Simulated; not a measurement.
# InGa5As6 (zincblende [001] superlattice): band gap by G0W0 on PBEsol

Wanted: the gap of InGa5As6 (zincblende [001] superlattice) with a many-body correction, and the time that it takes.

Calculated with an electronic-structure code; PBEsol, then G0W0 on it, plane waves, PAW.

### Step 1. Starting point

The cell holds 12 atoms: 1 In, 6 As and 5 Ga. Cell: a = 4.133 Å, b = 4.133 Å, c = 16.789 Å, α = 90.0°, β = 90.0°, γ = 90.0°. It derives from InAs. Regions: InAs, 2 atoms (1 In and 1 As); GaAs, 10 atoms (5 Ga and 5 As). The structure's axis is c.

The start is a generated structure, not a measured one.

The logs state that the PAW files were generated under PBE.

### Step 2. Relaxation

The structure is relaxed first.

This step: DFT, PBEsol, plane waves, PAW; PAW set soft_1.

File input.yaml:

```yaml
crystal:
  lattice:
    - [4.13293307, 0.0, 0.0]
    - [0.0, 4.13293307, 0.0]
    - [0.0, 0.0, 16.7887041113]
  atoms:
    - { symbol: In, position: [0.0, 0.0, 0.040717864] }
    - { symbol: As, position: [0.5, 0.0, 0.1335392237] }
    - { symbol: Ga, position: [0.5, 0.5, 0.2263605834] }
    - { symbol: As, position: [0.0, 0.5, 0.3077963114] }
    - { symbol: Ga, position: [0.0, 0.0, 0.3892320395] }
    - { symbol: As, position: [0.5, 0.0, 0.4706677676] }
    - { symbol: Ga, position: [0.5, 0.5, 0.5521034956] }
    - { symbol: As, position: [0.0, 0.5, 0.6335392237] }
    - { symbol: Ga, position: [0.0, 0.0, 0.7149749518] }
    - { symbol: As, position: [0.5, 0.0, 0.7964106798] }
    - { symbol: Ga, position: [0.5, 0.5, 0.8778464079] }
    - { symbol: As, position: [0.0, 0.5, 0.959282136] }
kpoints:
  mp_grid: { grid: [6, 6, 2] }
hamiltonian:
  xc: pbesol
  pseudopotentials: { kind: paw, paw: { folder: soft_1 }, xc_functional: pbe }
scf:
  occupations: { method: fermi_dirac, width: 0.02 }
relax:
  f_tol: 0.015
  max_steps: 100
  cell: {}
```

Command:

```bash
$ dft run input.yaml --threads 3 --pin off --max-ram 92160MiB --backend cuda --events-out ev --progress --plain --runs-dir out --devices 1 --max-vram 13GiB
```

Numbers of over 12 decimals in the logs are rounded to 6 here.

The log of the run:

```text
GPUs: using 1 of 1 available (devices: 1).
Engine: dft, x86_64-unknown-linux-gnu
Pseudopotentials: kind: paw
Pseudopotential: In, paw, valence charge 13, recommended cutoff 420 eV (normal), soft_1/In.paw
Pseudopotential: As, paw, valence charge 15, recommended cutoff 420 eV (normal), soft_1/As.paw
Pseudopotential: Ga, paw, valence charge 13, recommended cutoff 420 eV (normal), soft_1/Ga.paw
Functional definition: PBEsol
  exchange = pbesol_x
  correlation = pbesol_c
device memory: the entry about to start is reckoned to put 5.2 GiB on a device that reports 53.2 GiB free (of which the cap on the GPU budget leaves the run 13.0 GiB)
GPU FFT provider: cuFFT
GPU libraries: cuBLAS 13.8.2, cuFFT 12.4.0, cuSOLVER 12.3.4
Crystal: 12 atoms, lattice volume = 286.770 Å³
Basis set: ecut = 420 eV, 5577 PW (Γ), exchange–correlation on 60×60×240 points (8 copies of the dense FFT grid, shifted against one another)
Bands: 101, of which v1, the nominal top of the filled ones, is band 84 counted from 1 (83 counted from 0)
Symmetry: 4 space group operations
Space group: Pmm2 (ITA 25), of the structure as read, at distance tolerance 6.6e-5 Å
k-points: 32 of 72
Non-local potential: In, projectors of the file, l = 0: 2, l = 1: 2, l = 2: 2, l = 3: 1
Non-local potential: As, projectors of the file, l = 0: 2, l = 1: 2, l = 2: 3, l = 3: 1
Non-local potential: Ga, projectors of the file, l = 0: 2, l = 1: 2, l = 2: 3, l = 3: 1
PAW form: soft (Blöchl's): semilocal exchange-correlation on the pseudo side does not see the compensation charge
PAW frozen core: In, regenerated for the run's functional, and the local potential with it (the file was generated under x = pbe(κ = 0.804, μ = 0.219515), c = pbe(β = 0.066725))
PAW frozen core: As, regenerated for the run's functional, and the local potential with it (the file was generated under x = pbe(κ = 0.804, μ = 0.219515), c = pbe(β = 0.066725))
PAW frozen core: Ga, regenerated for the run's functional, and the local potential with it (the file was generated under x = pbe(κ = 0.804, μ = 0.219515), c = pbe(β = 0.066725))
PAW one-centre angular grid: In, 590 points (default); XC on 64 Gauss nodes
PAW one-centre angular grid: As, 590 points (default); XC on 64 Gauss nodes
PAW one-centre angular grid: Ga, 590 points (default); XC on 64 Gauss nodes
Initial density: superposition of atomic densities (chi_scale 0.1, normalization cell, long waves kept (reshape's long-wave potential 0.17 eV rms))
Initial wavefunctions: pseudopotential atomic-orbital guess
GPU buffer pool allocated for 108000 grid points (all kernels)
GPU transforms: local potential and band sums: pruned to the plane-wave sphere, on 27×27×120
Functional: x = pbesol(κ = 0.804, μ = 0.123457), c = pbesol(β = 0.046)
SCF iter   1: F=—  HF=-53123.403982 eV  |F-HF|=—  |Δ(HF+E_count)|=         —  Δρ=3.97e-2  dr2=2.99e0  ethr=3.10e-3  ⟨swp⟩=6.0  Hψ=11369  notcnv=0  defer=8
preconditioner: auto → Kerker (q_TF=auto, 2.496 Å⁻¹)  [metal: Δε(μ)=0.006 eV  Ē_g=14.465 eV  σ=0.020 eV  W_gap=0.08  n_scr=84 (ndim 8)  ℏωp=22.8 eV  f_vac=0.005  D(μ)=0.69/eV (n_scr^D=2)]
SCF iter   2: F=—  HF=-53123.047093 eV  |F-HF|=—  |Δ(HF+E_count)|=   3.57e-1  Δρ=2.38e-2  dr2=1.44e0  ethr=1.78e-3  ⟨swp⟩=2.0  Hψ=3931  notcnv=0  defer=356
SCF iter   3: F=—  HF=-53122.728186 eV  |F-HF|=—  |Δ(HF+E_count)|=   3.19e-1  Δρ=3.71e-3  dr2=2.05e-1  ethr=8.56e-4  ⟨swp⟩=2.1  Hψ=3069  notcnv=0  defer=356
SCF iter   4: F=—  HF=-53122.739050 eV  |F-HF|=—  |Δ(HF+E_count)|=   1.09e-2  Δρ=3.49e-3  dr2=1.05e-1  ethr=1.22e-4  ⟨swp⟩=2.2  Hψ=5816  notcnv=0  defer=356
SCF iter   5: F=—  HF=-53122.719713 eV  |F-HF|=—  |Δ(HF+E_count)|=   1.93e-2  Δρ=1.01e-3  dr2=5.04e-2  ethr=6.23e-5  ⟨swp⟩=2.0  Hψ=4849  notcnv=0  defer=356
SCF iter   6: F=—  HF=-53122.719433 eV  |F-HF|=—  |Δ(HF+E_count)|=   2.80e-4  Δρ=5.81e-4  dr2=2.56e-2  ethr=3.00e-5  ⟨swp⟩=2.7  Hψ=4493  notcnv=0  defer=356
SCF iter   7: F=—  HF=-53122.717078 eV  |F-HF|=—  |Δ(HF+E_count)|=   2.35e-3  Δρ=6.25e-4  dr2=9.94e-3  ethr=1.52e-5  ⟨swp⟩=2.8  Hψ=5309  notcnv=0  defer=356
SCF iter   8: F=—  HF=-53122.715950 eV  |F-HF|=—  |Δ(HF+E_count)|=   1.13e-3  Δρ=3.84e-4  dr2=2.57e-3  ethr=5.91e-6  ⟨swp⟩=2.7  Hψ=5598  notcnv=0  defer=356
SCF iter   9: F=—  HF=-53122.715174 eV  |F-HF|=—  |Δ(HF+E_count)|=   7.76e-4  Δρ=1.84e-4  dr2=1.83e-4  ethr=1.53e-6  ⟨swp⟩=2.0  Hψ=5603  notcnv=0  defer=356
SCF iter  10: F=—  HF=-53122.714909 eV  |F-HF|=—  |Δ(HF+E_count)|=   2.64e-4  Δρ=7.45e-5  dr2=2.12e-5  ethr=1.09e-7  ⟨swp⟩=2.0  Hψ=5619  notcnv=0  defer=356
SCF iter  11: F=—  HF=-53122.715694 eV  |F-HF|=—  |Δ(HF+E_count)|=   7.84e-4  Δρ=3.44e-5  dr2=7.27e-6  ethr=1.26e-8  ⟨swp⟩=2.0  Hψ=5711  notcnv=0  defer=356
SCF iter  12: F=—  HF=-53122.715694 eV  |F-HF|=—  |Δ(HF+E_count)|=   7.44e-7  Δρ=1.75e-5  dr2=3.33e-6  ethr=4.33e-9  ⟨swp⟩=2.0  Hψ=5528  notcnv=0  defer=356
SCF iter  13: F=—  HF=-53122.715695 eV  |F-HF|=—  |Δ(HF+E_count)|=   2.34e-7  Δρ=9.18e-6  dr2=1.84e-6  ethr=1.98e-9  ⟨swp⟩=2.0  Hψ=5419  notcnv=0  defer=356
SCF iter  14: F=—  HF=-53122.715695 eV  |F-HF|=—  |Δ(HF+E_count)|=   1.24e-7  Δρ=5.40e-6  dr2=9.92e-7  ethr=1.09e-9  ⟨swp⟩=2.0  Hψ=4431  notcnv=0  defer=356
SCF iter  15: F=—  HF=-53122.715694 eV  |F-HF|=—  |Δ(HF+E_count)|=   3.15e-8  Δρ=3.92e-6  dr2=3.66e-7  ethr=5.90e-10  ⟨swp⟩=3.0  Hψ=5531  notcnv=0  defer=356
SCF iter  16: F=—  HF=-53122.715694 eV  |F-HF|=—  |Δ(HF+E_count)|=   2.44e-8  Δρ=2.65e-6  dr2=1.44e-7  ethr=2.18e-10  ⟨swp⟩=2.0  Hψ=4603  notcnv=0  defer=356
SCF iter  17: F=-53122.715694 eV  HF=-53122.715694 eV  |F-HF|=7.33e-8  |Δ(HF+E_count)|=  1.24e-10  Δρ=1.33e-6  dr2=7.70e-8  ethr=5.95e-11  ⟨swp⟩=4.0  Hψ=9532  notcnv=0
SCF 1 converged in 17 iterations: F = -53122.715694 eV  dr2 = 7.70e-8
  greatest PAW one-centre occupation: 0.999 electrons in one spin orbital (limit 2), on the As atom at site 1 (counted from 0), in its partial waves of l = 2
relax step   1: F+E_penalty+E_count = -53122.71569438 eV  Δ(F+E_penalty+E_count) = +0.000e0 eV  max|allowed force component| = 1.439e0 eV/Å  Δτ_max = 0.0000 Å  P = -0.540 GPa  Ω = 286.770 Å³  (17 SCF iters, dr2 threshold 1.00e-7 eV, accepted)
[...]
relax step   2: F+E_penalty+E_count = -53123.03626756 eV  Δ(F+E_penalty+E_count) = -3.206e-1 eV  max|allowed force component| = 4.246e-1 eV/Å  Δτ_max = 0.1949 Å  P = -0.413 GPa  Ω = 284.117 Å³  energy of the carried Pulay correction = +4.491e-4 eV  (8 SCF iters, dr2 threshold 1.20e-6 eV, accepted)
[...]
relax step   3: F+E_penalty+E_count = -53123.06851576 eV  Δ(F+E_penalty+E_count) = -3.225e-2 eV  max|allowed force component| = 4.036e-2 eV/Å  Δτ_max = 0.0571 Å  P = -0.044 GPa  Ω = 282.489 Å³  energy of the carried Pulay correction = +7.268e-4 eV  (6 SCF iters, dr2 threshold 1.20e-6 eV, accepted)
[...]
relax step   4: F+E_penalty+E_count = -53123.06938049 eV  Δ(F+E_penalty+E_count) = -8.647e-4 eV  max|allowed force component| = 6.547e-3 eV/Å  Δτ_max = 0.0108 Å  P = -0.013 GPa  Ω = 282.377 Å³  energy of the carried Pulay correction = +7.459e-4 eV  (6 SCF iters, dr2 threshold 1.02e-7 eV, accepted)
[...]
relax step   5: F+E_penalty+E_count = -53123.06872216 eV  Δ(F+E_penalty+E_count) = +6.583e-4 eV  max|allowed force component| = 6.494e-3 eV/Å  Δτ_max = 0.0000 Å  P = -0.014 GPa  Ω = 282.377 Å³  stress off target by 2.68e-2 GPa  SCF on the basis re-selected at this cell (its energy is not comparable with the rows above)  (7 SCF iters)
basis re-selected at this cell: Δ(F+E_penalty+E_count) = +6.583e-4 eV, ΔP = -0.001 GPa vs the last step (what re-selecting the basis moved, of the pressure what is left beyond the Pulay correction that the steps carried, after the strain that the cell walked since its last selection, with what the two solves' SCF thresholds leave and, on support functions, any second-order correction that the steps lacked; it is no m [...]
SCF converged after 7 iterations
Free energy (F): -53123.068722 eV
Harris-Foulkes:  -53123.068722 eV  (|F-HF|=2.91e-10)
Internal energy: -53123.068630 eV  (E = F + TS)
E sigma→0 (E₀):  -53123.068676 eV
Entropy (-TS):   -0.000092 eV (-0.008 meV/atom)
Fermi energy:    7.824687 eV
--- Per-component energies (eV) ---
  E_band       = -1946.606978
  E_kinetic    = 1365.893459
  E_local      = -22059.786360  (includes V_loc(G=0)·N_el)
  E_nonlocal   = -2484.074472
  E_hartree    = 12518.015480
  E_xc         = -875.693645
  E_vxc        = -812.292734  (∫ρ·V_xc dr)
  E_paw        = -25725.347509  (= ΣΔE_a)
  E_vpaw       = -2992.376924  (= ΣTr[D̂ρ^β])
  E_aug_tail   = -0.000905  (compensation charges beyond the density's cutoff)
  E_ewald      = -15872.424058
  E_core_change = 10.349380  (= ΣΔE_core)
  E_smearing   = -0.000092  (= −TS)
  E_closure    = -0.000000  (closes the sum)
  Σ components = -53123.068722   (vs F -53123.068722, Δ=0.00e0)
--- Forces (eV/Å), atoms counted from 1 ---
  atom   1  In     0.00000000    -0.00000000    -0.00024065
  atom   2  As     0.00000000     0.00000000    -0.00062103
  atom   3  Ga     0.00000000     0.00000000    -0.00649438
  atom   4  As    -0.00000000     0.00000000     0.00106874
  atom   5  Ga     0.00000000    -0.00000000    -0.00069388
  atom   6  As    -0.00000000    -0.00000000     0.00116506
  atom   7  Ga    -0.00000000    -0.00000000     0.00021671
  atom   8  As    -0.00000000    -0.00000000     0.00125417
  atom   9  Ga    -0.00000000    -0.00000000     0.00023006
  atom  10  As    -0.00000000    -0.00000000     0.00023679
  atom  11  Ga    -0.00000000    -0.00000000     0.00478090
  atom  12  As     0.00000000     0.00000000    -0.00090205
  max |Σ_I F_I| component: 4.42e-7 eV/Å
--- Stress (GPa, compression-positive) ---
       -0.004746       0.000000       0.000000
        0.000000      -0.026773       0.000000
        0.000000       0.000000      -0.011559
  P = ⅓ Tr σ = -0.0144 GPa (-0.144 kbar)
--- Band table (eV; the first three rows and the last of 32) ---
  k-point 0: bands = [... 80 lower, 6.8445, 7.6534, 7.7254, 7.7267, 7.9088, 8.9758, 9.0586, 9.2446, ... 13 higher]
  k-point 1: bands = [... 80 lower, 7.2954, 7.2968, 7.5006, 7.5022, 8.9504, 8.9532, 9.1667, 9.2061, ... 13 higher]
  k-point 2: bands = [... 80 lower, 6.8558, 6.8910, 7.0698, 7.6229, 9.2401, 9.3761, 9.6019, 9.6639, ... 13 higher]
  k-point 31: bands = [... 80 lower, 4.8951, 4.9287, 4.9287, 4.9555, 9.5467, 9.5472, 9.6201, 9.6202, ... 13 higher]
--- Relaxed structure (4 steps of the walk, 4 accepted, 1 SCFs on fresh bases) ---
  F+E_penalty+E_count = -53123.06872216 eV   max|allowed force component| = 6.494e-3 eV/Å   (the final SCF, on the basis selected at the relaxed cell)
  cell:  # Å, volume = 282.3770 Å³
    - [4.051454, 0.0, 0.0]
    - [0.0, 4.052266, 0.0]
    - [0.0, 0.0, 17.199684]
  atoms:
    - { symbol: In, position: [0.0, 0.0, 0.050220] }
    - { symbol: As, position: [0.500000, 0.0, 0.144762] }
    - { symbol: Ga, position: [0.500000, 0.5, 0.225263] }
    - { symbol: As, position: [0.0, 0.5, 0.306585] }
    - { symbol: Ga, position: [0.0, 0.0, 0.387782] }
    - { symbol: As, position: [0.500000, 0.0, 0.469000] }
    - { symbol: Ga, position: [0.500000, 0.5, 0.550181] }
    - { symbol: As, position: [0.0, 0.5, 0.631378] }
    - { symbol: Ga, position: [0.0, 0.0, 0.712602] }
    - { symbol: As, position: [0.500000, 0.0, 0.793832] }
    - { symbol: Ga, position: [0.500000, 0.5, 0.875166] }
    - { symbol: As, position: [0.0, 0.5, 0.955699] }
```

Wall time 38 s (1 × NVIDIA H100 80GB HBM3 (shared by 6 runs) with 3 threads of AMD EPYC 7R13 (Zen 3), shared host); peak memory 1.1 GiB.

The steps of the relaxation:

```tsv
step	energy less that of the first step (eV)	largest force component (eV/Å)	pressure (GPa)	volume (Å³)
1	0.0000	1.4393	-0.54	286.77
2	-0.3206	0.4246	-0.41	284.12
3	-0.3528	0.0404	-0.04	282.49
4	-0.3537	0.0065	-0.01	282.38
5*	-0.3530	0.0065	-0.01	282.38
```

Relaxation steps marked * repeat the geometry before them on a plane-wave basis chosen anew for their cell, so energy and pressure can jump there.

The run keeps the 4 symmetry operations that it works with, so distortions that break them were not tested.

```tsv
cell as run	before	after	change
a (Å)	4.133	4.051	-2.0 %
b (Å)	4.133	4.052	-2.0 %
c (Å)	16.789	17.200	+2.4 %
volume (Å³/atom)	23.90	23.53	-1.5 %
```

The atoms that moved most (Å, as changes of fractional coordinates times the final cell):

```tsv
atom	dx	dy	dz	length
As2	0.000	0.000	0.193	0.193
In1	0.000	0.000	0.163	0.163
As12	0.000	0.000	-0.062	0.062
Ga11	0.000	0.000	-0.046	0.046
As10	0.000	0.000	-0.044	0.044
Ga9	0.000	0.000	-0.041	0.041
As8	0.000	0.000	-0.037	0.037
Ga7	0.000	0.000	-0.033	0.033
```

The program's warnings for this run: band table not solved further.

(Continued in part 2 of 3.)

[Paths, hosts, dates, memory and timing lines, banners, echoed tables and standing remarks are left out of the program output.]

[Logs are printed without paths, hosts, clocks, repeated set-up lines and the standing remarks that a program may print on its own settings, such as how far it seeks lower states.]

[Runs of the session that timed out or met a known fault of the program may be left out.]

[Cells called generated may have been cut or substituted from an entry of the Crystallography Open Database or the Materials Project.]

[Hosts, paths, dates, database ids (printed as entryN), source tags and the programs' standing remarks are cut or masked in the printed files.]

[Where an RPA ε∞ is given, it is that of the G0W0 mesh and is not shown converged in it. Names of k-points follow the symmetry that the program found, which can be lower than the space group named. Band edges on a path are those of the sampled points; other points can move an edge, and change direct to indirect where valleys lie close.]

[Hybrid gaps are those of their k-mesh and are not shown converged in it.]
